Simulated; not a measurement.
# Se (171 atoms): melt and quench, part 4 of 6

What local order forms when Se (171 atoms) is quenched by DFT dynamics?

Kohn-Sham DFT, PBE+D3(BJ), PAW (set soft_2, large core), plane waves.

The cell: 171 Se. Sampling is at Γ alone, for a cell whose shortest periodic width is 17 Å.

So far, density (g/cm³): step 5 (local order late in the run) 4.30.

## 7. Held at 300 K

A hold at room temperature samples the structure of the quenched cell.

Input file input.yaml:

```yaml
crystal:
  lattice:
    - [17.3426, 0.0, 0.0]
    - [0.0, 17.3426, 0.0]
    - [0.0, 0.0, 17.3426]
  atoms:
    - { symbol: Se, position: [0.0626, 0.72148, 0.24799] }
    - { symbol: Se, position: [0.02809, 0.57688, 0.27967] }
    - { symbol: Se, position: [0.45586, 0.36035, 0.5506] }
    - { symbol: Se, position: [0.79242, 0.73257, 0.79646] }
    - { symbol: Se, position: [0.42759, 0.62041, 0.2739] }
    - { symbol: Se, position: [0.48546, 0.92698, 0.94419] }
    - { symbol: Se, position: [0.06, 0.21544, 0.75886] }
    - { symbol: Se, position: [0.87369, 0.81253, 0.71782] }
    - { symbol: Se, position: [0.35938, 0.44701, 0.26267] }
    - { symbol: Se, position: [0.60964, 0.85578, 0.94572] }
    - { symbol: Se, position: [0.88806, 0.75275, 0.90692] }
    - { symbol: Se, position: [0.89037, 0.60248, 0.23261] }
    - { symbol: Se, position: [0.85356, 0.21176, 0.30659] }
    - { symbol: Se, position: [0.74563, 0.1243, 0.32136] }
    - { symbol: Se, position: [0.31392, 0.55386, 0.9978] }
    - { symbol: Se, position: [0.46745, 0.39691, 0.32463] }
    - { symbol: Se, position: [0.84445, 0.13053, 0.9397] }
    - { symbol: Se, position: [0.57453, 0.29856, 0.1504] }
    - { symbol: Se, position: [0.69471, 0.32927, 0.27166] }
    - { symbol: Se, position: [0.99719, 0.32838, 0.10253] }
    - { symbol: Se, position: [0.44024, 0.14792, 0.96685] }
    - { symbol: Se, position: [0.01765, 0.13233, 0.22131] }
    - { symbol: Se, position: [0.11737, 0.84246, 0.5179] }
    - { symbol: Se, position: [0.2919, 0.12256, 0.20108] }
    - { symbol: Se, position: [0.17834, 0.5957, 0.5584] }
    - { symbol: Se, position: [0.73793, 0.38677, 0.54177] }
    - { symbol: Se, position: [0.68219, 0.54019, 0.67927] }
    - { symbol: Se, position: [0.40717, 0.85038, 0.71016] }
    - { symbol: Se, position: [0.1505, 0.77372, 0.33748] }
    - { symbol: Se, position: [0.65009, 0.28691, 0.57935] }
    - { symbol: Se, position: [0.33974, 0.90478, 0.24163] }
    - { symbol: Se, position: [0.77003, 0.07474, 0.51695] }
    [... 133 atom lines left out ...]
    - { symbol: Se, position: [0.95502, 0.12618, 0.78165] }
    - { symbol: Se, position: [0.18003, 0.10026, 0.68614] }
    - { symbol: Se, position: [0.2541, 0.83536, 0.52153] }
    - { symbol: Se, position: [0.08751, 0.63356, 0.98424] }
    - { symbol: Se, position: [0.2862, 0.43197, 0.88135] }
    - { symbol: Se, position: [0.49885, 0.53569, 0.52925] }
kpoints:
  mp_grid: { grid: [1, 1, 1] }
hamiltonian:
  xc: pbe
  pseudopotentials: { kind: paw, core: large }
  dispersion: d3bj
scf:
  occupations: { method: fermi_dirac, width: 0.05 }
output:
  forces: true
md:
  timestep: 3
  n_steps: 220
  ensemble: nvt_nose_hoover
  temperature: 300
  initial_velocities: maxwell_boltzmann
  seed: 7157
```

Started as:

```sh
> dft run input.yaml --threads 32 --pin off --max-ram 92160MiB --backend cuda --events-out ev --progress --plain --runs-dir out --max-vram 78GiB
```

Numbers of over 12 decimals in the logs are rounded to 6 here.

What it wrote:

```text
[...]
Crystal: 171 atoms, lattice volume = 5216.061 Å³
Basis set: ecut = 420 eV, 101673 PW (Γ), exchange–correlation on 240×240×240 points (8 copies of the dense FFT grid, shifted against one another)
Bands: 684, of which v1, the nominal top of the filled ones, is band 513 counted from 1 (512 counted from 0)
Symmetry: 1 space group operations
k-points: 1
[...]
SCF iter   1: F=—  HF=-440899.124973 eV  |F-HF|=—  |Δ(HF+E_count)|=         —  Δρ=2.67e-2  dr2=3.49e1  ethr=3.10e-3  ⟨swp⟩=7.0  Hψ=3672  notcnv=0  defer=27
[...]
SCF iter   2: F=—  HF=-440893.877463 eV  |F-HF|=—  |Δ(HF+E_count)|=    5.25e0  Δρ=1.01e-2  dr2=1.89e1  ethr=3.10e-3  ⟨swp⟩=3.0  Hψ=1593  notcnv=0  defer=108
[...]
SCF iter  17: F=-440890.978857 eV  HF=-440890.978857 eV  |F-HF|=4.05e-8  |Δ(HF+E_count)|=   9.49e-9  Δρ=5.52e-7  dr2=4.96e-8  ethr=9.75e-12  ⟨swp⟩=4.0  Hψ=2015  notcnv=0
SCF 1 converged in 17 iterations: F = -440890.978857 eV  dr2 = 4.96e-8
[...]
md step     0: t =     0.00 fs  T =   300.0 K  F+E_penalty+E_count = -440890.97885677 eV  E_kin = 6.592260 eV  conserved = -440884.38659682 eV  (17 SCF iters)
[... from here on, the SCF cycles and remarks between the steps are left out ...]
md step     1: t =     3.00 fs  T =   299.7 K  F+E_penalty+E_count = -440890.97173630 eV  E_kin = 6.584953 eV  conserved = -440884.38678512 eV  (12 SCF iters)
md step     3: t =     9.00 fs  T =   303.2 K  F+E_penalty+E_count = -440891.05101283 eV  E_kin = 6.663519 eV  conserved = -440884.38747143 eV  (13 SCF iters)
md step    21: t =    63.00 fs  T =   330.6 K  F+E_penalty+E_count = -440891.86006959 eV  E_kin = 7.264688 eV  conserved = -440884.38884504 eV  (5 SCF iters)
md step    39: t =   117.00 fs  T =   366.7 K  F+E_penalty+E_count = -440893.46700983 eV  E_kin = 8.057875 eV  conserved = -440884.39074131 eV  (5 SCF iters)
md step    57: t =   171.00 fs  T =   320.1 K  F+E_penalty+E_count = -440893.14404121 eV  E_kin = 7.033873 eV  conserved = -440884.39039034 eV  (4 SCF iters)
md step    75: t =   225.00 fs  T =   335.7 K  F+E_penalty+E_count = -440893.99018777 eV  E_kin = 7.375740 eV  conserved = -440884.39157867 eV  (3 SCF iters)
md step    93: t =   279.00 fs  T =   334.1 K  F+E_penalty+E_count = -440894.61261564 eV  E_kin = 7.341408 eV  conserved = -440884.39246305 eV  (4 SCF iters)
md step   111: t =   333.00 fs  T =   309.7 K  F+E_penalty+E_count = -440894.80327177 eV  E_kin = 6.804541 eV  conserved = -440884.39219901 eV  (4 SCF iters)
md step   129: t =   387.00 fs  T =   316.2 K  F+E_penalty+E_count = -440895.51803549 eV  E_kin = 6.948511 eV  conserved = -440884.39250572 eV  (4 SCF iters)
md step   147: t =   441.00 fs  T =   319.6 K  F+E_penalty+E_count = -440896.15748861 eV  E_kin = 7.022870 eV  conserved = -440884.39275091 eV  (4 SCF iters)
md step   165: t =   495.00 fs  T =   327.4 K  F+E_penalty+E_count = -440897.01798015 eV  E_kin = 7.193330 eV  conserved = -440884.39481021 eV  (4 SCF iters)
md step   180: t =   540.00 fs  T =   315.7 K  F+E_penalty+E_count = -440897.22607679 eV  E_kin = 6.937023 eV  conserved = -440884.39451118 eV  (9 SCF iters)
md step   183: t =   549.00 fs  T =   334.7 K  F+E_penalty+E_count = -440897.72248252 eV  E_kin = 7.354027 eV  conserved = -440884.39588957 eV  (4 SCF iters)
md step   186: t =   558.00 fs  T =   344.0 K  F+E_penalty+E_count = -440898.01716981 eV  E_kin = 7.559212 eV  conserved = -440884.39597291 eV  (4 SCF iters)
md step   189: t =   567.00 fs  T =   343.1 K  F+E_penalty+E_count = -440898.09945781 eV  E_kin = 7.540239 eV  conserved = -440884.39526023 eV  (3 SCF iters)
md step   192: t =   576.00 fs  T =   336.9 K  F+E_penalty+E_count = -440898.07247340 eV  E_kin = 7.402632 eV  conserved = -440884.39470233 eV  (4 SCF iters)
md step   195: t =   585.00 fs  T =   329.7 K  F+E_penalty+E_count = -440898.03011971 eV  E_kin = 7.244703 eV  conserved = -440884.39466323 eV  (4 SCF iters)
md step   198: t =   594.00 fs  T =   323.4 K  F+E_penalty+E_count = -440898.00845150 eV  E_kin = 7.107262 eV  conserved = -440884.39454914 eV  (4 SCF iters)
md step   201: t =   603.00 fs  T =   319.9 K  F+E_penalty+E_count = -440898.04332041 eV  E_kin = 7.028953 eV  conserved = -440884.39432285 eV  (4 SCF iters)
md step   204: t =   612.00 fs  T =   320.5 K  F+E_penalty+E_count = -440898.16691484 eV  E_kin = 7.041727 eV  conserved = -440884.39476037 eV  (4 SCF iters)
md step   207: t =   621.00 fs  T =   322.9 K  F+E_penalty+E_count = -440898.32912047 eV  E_kin = 7.094715 eV  conserved = -440884.39549757 eV  (4 SCF iters)
md step   210: t =   630.00 fs  T =   323.0 K  F+E_penalty+E_count = -440898.43987628 eV  E_kin = 7.097981 eV  conserved = -440884.39572576 eV  (10 SCF iters)
md step   213: t =   639.00 fs  T =   319.6 K  F+E_penalty+E_count = -440898.46866782 eV  E_kin = 7.021913 eV  conserved = -440884.39547988 eV  (4 SCF iters)
md step   216: t =   648.00 fs  T =   314.1 K  F+E_penalty+E_count = -440898.44920705 eV  E_kin = 6.901657 eV  conserved = -440884.39523851 eV  (4 SCF iters)
md step   219: t =   657.00 fs  T =   308.4 K  F+E_penalty+E_count = -440898.41959731 eV  E_kin = 6.776673 eV  conserved = -440884.39535199 eV  (4 SCF iters)
md step   220: t =   660.00 fs  T =   306.5 K  F+E_penalty+E_count = -440898.40827181 eV  E_kin = 6.734987 eV  conserved = -440884.39545427 eV  (9 SCF iters)
[...]
NSCF: frozen V_eff on 1 k-points
the band table was solved once a step of the walk had ended and its energy, with any forces and stress, was formed, with the checks that follow a solve (2675 applications of the Hamiltonian). They found nothing against the state; the energy, forces and stress were not computed again (output.eigenvalues in the input reference)
SCF converged after 9 iterations
Free energy (F): -440898.408272 eV
[...]
Internal energy: -440898.243503 eV  (E = F + TS)
E sigma→0 (E₀):  -440898.325887 eV
Entropy (-TS):   -0.164769 eV (-0.964 meV/atom)
Fermi energy:    3.951610 eV
[...]
--- Forces (eV/Å), atoms counted from 1 ---
[... 171 lines of forces left out ...]
  max |Σ_I F_I| component: 1.95e-5 eV/Å
--- Band table (eV) ---
[... left out ...]
--- MD trajectory: 220 steps, t = 0.0 → 660.0 fs ---
[...]
conserved energy: peak-to-peak 9.479e-3 eV (5.544e-5 eV/atom) over 660.0 fs
```

Elapsed: 5.1 min, on 1 × NVIDIA GB200 with 32 threads of Arm Neoverse V2, shared host; peak memory 1.7 GiB; 13 min of CPU time.

That memory is the host's.

Rows from the run:

```
time (fs)  T (K)  potential (meV/atom)  conserved (meV/atom)
      0.0    300                   0.0                  0.00
     45.0    347                  -6.5                 -0.02
     90.0    350                  -9.5                 -0.02
    135.0    342                 -13.3                 -0.02
    180.0    327                 -13.9                 -0.02
    219.0    340                 -17.7                 -0.03
    261.0    317                 -17.8                 -0.02
    306.0    333                 -23.2                 -0.03
    360.0    315                 -24.8                 -0.04
    405.0    312                 -27.1                 -0.03
    441.0    320                 -30.3                 -0.04
    486.0    340                 -36.2                 -0.05
    531.0    296                 -33.5                 -0.03
    576.0    337                 -41.5                 -0.05
    621.0    323                 -43.0                 -0.05
    660.0    306                 -43.4                 -0.05
```

Mean square displacement from the first frame to the last: Se 0.73 Å².

The mean square displacement, Se by time lag:

time lag (fs), mean square displacement, Se (Å²) and a bar:
```
        3      0.000 
       15      0.002 
       30      0.009 #
       42      0.017 #
       57      0.029 ###
       69      0.039 ###
       84      0.054 #####
       96      0.065 ######
      111      0.081 #######
      123      0.094 ########
      138      0.111 ##########
      150      0.125 ###########
      165      0.144 #############
      180      0.163 ##############
      192      0.179 ################
      207      0.198 #################
      219      0.212 ###################
      234      0.230 ####################
      246      0.244 ######################
      261      0.261 #######################
      273      0.274 ########################
      288      0.291 ##########################
      300      0.305 ###########################
      315      0.322 ############################
      330      0.340 ##############################
```

Over the second half of 660 fs the temperature averages 320 K with swings of 13 K r.m.s. The conserved energy stays within 0.055 meV/atom, peak to peak. The atoms reach a mean square displacement of 0.73 Å² at the end; the farthest move is 1.78 Å. The count of bonds goes from 166 in the first frame to 170 in the last, by one set of cutoffs: 10 pairs passed out of them and 14 came within. The run spans 0.66 ps, too short for its means to be equilibrium values.

## 8. Distances and neighbours late in the run

The g(r) is a mean over the second half; what follows it is taken at the last frame.

Density 4.30 g/cm³, 30.50 Å³ an atom.

Mean of 14 frames. Pair distribution function in bins of 0.1 Å:

| r (Å) | total |
| --- | --- |
| 2.15 | 0.01 |
| 2.25 | 0.97 |
| 2.35 | 3.41 |
| 2.45 | 2.62 |
| 2.55 | 1.00 |
| 2.65 | 0.30 |
| 2.75 | 0.19 |
| 2.85 | 0.28 |
| 2.95 | 0.42 |
| 3.05 | 0.43 |
| 3.15 | 0.57 |
| 3.25 | 0.65 |
| 3.35 | 0.81 |
| 3.45 | 1.03 |
| 3.55 | 1.31 |
| 3.65 | 1.60 |
| 3.75 | 1.74 |
| 3.85 | 1.56 |
| 3.95 | 1.34 |
| 4.05 | 1.14 |
| 4.15 | 1.03 |
| 4.25 | 1.08 |
| 4.35 | 1.01 |
| 4.45 | 1.01 |
| 4.55 | 0.95 |
| 4.65 | 0.94 |
| 4.75 | 0.83 |
| 4.85 | 0.85 |
| 4.95 | 0.79 |
| 5.05 | 0.90 |
| 5.15 | 0.96 |
| 5.25 | 0.98 |
| 5.35 | 1.08 |
| 5.45 | 1.11 |
| 5.55 | 1.12 |
| 5.65 | 1.14 |
| 5.75 | 1.05 |
| 5.85 | 1.01 |
| 5.95 | 0.96 |
| 6.05 | 0.93 |
| 6.15 | 0.94 |
| 6.25 | 0.93 |
| 6.35 | 0.92 |
| 6.45 | 0.94 |

Bonds by pair of elements; cutoffs follow the first minimum of g(r), held within bounds set by covalent radii, and pairs that aren't listed don't count as bonded:

```
pair A-B  cutoff (Å)  bonds  mean length (Å)  spread (Å)  shortest (Å)  B about A  A about B
   Se-Se        2.71    170             2.41       0.093          2.19       1.99       1.99
```

How many atoms have how many bonded neighbours:

| element | mean | 1 | 2 | 3 |
| --- | --- | --- | --- | --- |
| Se | 1.99 | 5 | 163 | 3 |

Rings of the network by King's shortest-path rule, up to 12 atoms, one path for each pair of neighbours; H, halogens, alkali and alkaline-earth atoms are left out, and the last column divides by all other atoms, bonded or not:

```csv
ring size (atoms),rings,per network atom
6,1,0.006
```

The first peak of g(r) lies near 2.4 Å. Counting bonds as in the table, 95 % of Se atoms have 2 bonded neighbours. All rings counted have 6 atoms.

[end of part 4 of 6]

[Logs are printed without paths, hosts, clocks, repeated set-up lines and the standing remarks that a program may print on its own settings, such as how far it seeks lower states.]

[Hosts, paths, dates, database ids (printed as entryN), source tags and the programs' standing remarks are cut or masked in the printed files.]
